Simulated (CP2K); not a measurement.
Ammonia dimer has these distinct N atoms: N1 (bonded to 3 H, takes 1 H bond) and N2 (bonded to 3 H, gives 1 H bond).

```xyz
8

N    -0.8097   -0.6933   -0.9288
N     0.9483    0.7040    1.3026
H    -0.3891   -1.6245   -0.9568
H    -0.9671   -0.4184   -1.8989
H    -1.7306   -0.8096   -0.5026
H     1.9187    0.8245    1.0036
H     0.6011    1.6445    1.5023
H     0.4282    0.3726    0.4785
```

Their partial N K spectra (CP2K XAS_TDP, all-electron GAPW, PBEh(45%), aug-cc-pVDZ, TDA, GW2X-corrected core level, no relativity) are given in random order, each times the number of alike atoms.

Gaussian full width 0.5 eV, oscillator strength per eV, alike atoms added, rows of zeros left out:

```csv
E (eV),curve 1,curve 2
402.25,0.001,0.000
402.50,0.005,0.000
402.75,0.012,0.001
403.00,0.007,0.005
403.25,0.002,0.012
403.50,0.010,0.008
403.75,0.039,0.001
404.00,0.041,0.001
404.25,0.012,0.015
404.50,0.007,0.072
404.75,0.013,0.088
405.00,0.013,0.031
405.25,0.013,0.013
405.50,0.022,0.009
405.75,0.017,0.002
406.00,0.005,0.002
406.25,0.021,0.008
406.50,0.072,0.011
406.75,0.064,0.018
407.00,0.018,0.037
407.25,0.006,0.038
407.50,0.014,0.021
407.75,0.030,0.022
408.00,0.020,0.021
408.25,0.004,0.008
408.50,0.001,0.010
408.75,0.001,0.012
409.00,0.001,0.009
409.25,0.000,0.004
409.50,0.001,0.001
409.75,0.002,0.001
410.00,0.003,0.004
410.25,0.001,0.010
410.50,0.000,0.006
410.75,0.000,0.001
411.00,0.000,0.001
411.25,0.000,0.002
411.50,0.005,0.001
411.75,0.020,0.000
412.00,0.021,0.000
412.25,0.017,0.000
```

Which curve belongs to which atom?

Curve 1: N2 (bonded to 3 H, gives 1 H bond), leading line at 403.90 eV (f = 0.020 an atom), ionisation energy 405.09 eV, term value 1.19 eV. Curve 2: N1 (bonded to 3 H, takes 1 H bond), leading line at 404.66 eV (f = 0.051 an atom), ionisation energy 406.32 eV, term value 1.66 eV. The leading line of an atom is its first one with 35 % of the strongest within 2.5 eV of its lowest line over the strength cut. A line lies at the core ionisation energy, which rises as an atom loses charge to its neighbours or to a π system, less the term value, which is large for a low π* or σ* orbital with weight on that atom.

Cost of the run (CP2K, core-level spectrum, PBEh(45%), all-electron, H6N2, 8 atoms, basis aug-cc-pVDZ): 9.7 s of wall time on 2 threads of Arm Neoverse V2, shared host.

[Banner, clock and machine lines of the logs are left out without a mark of their own.]

[Logs are printed without paths, hosts, clocks, repeated set-up lines and the standing remarks that a program may print on its own settings, such as how far it seeks lower states.]

[Hosts, paths, dates, database ids (printed as entryN), source tags and the programs' standing remarks are cut or masked in the printed files.]
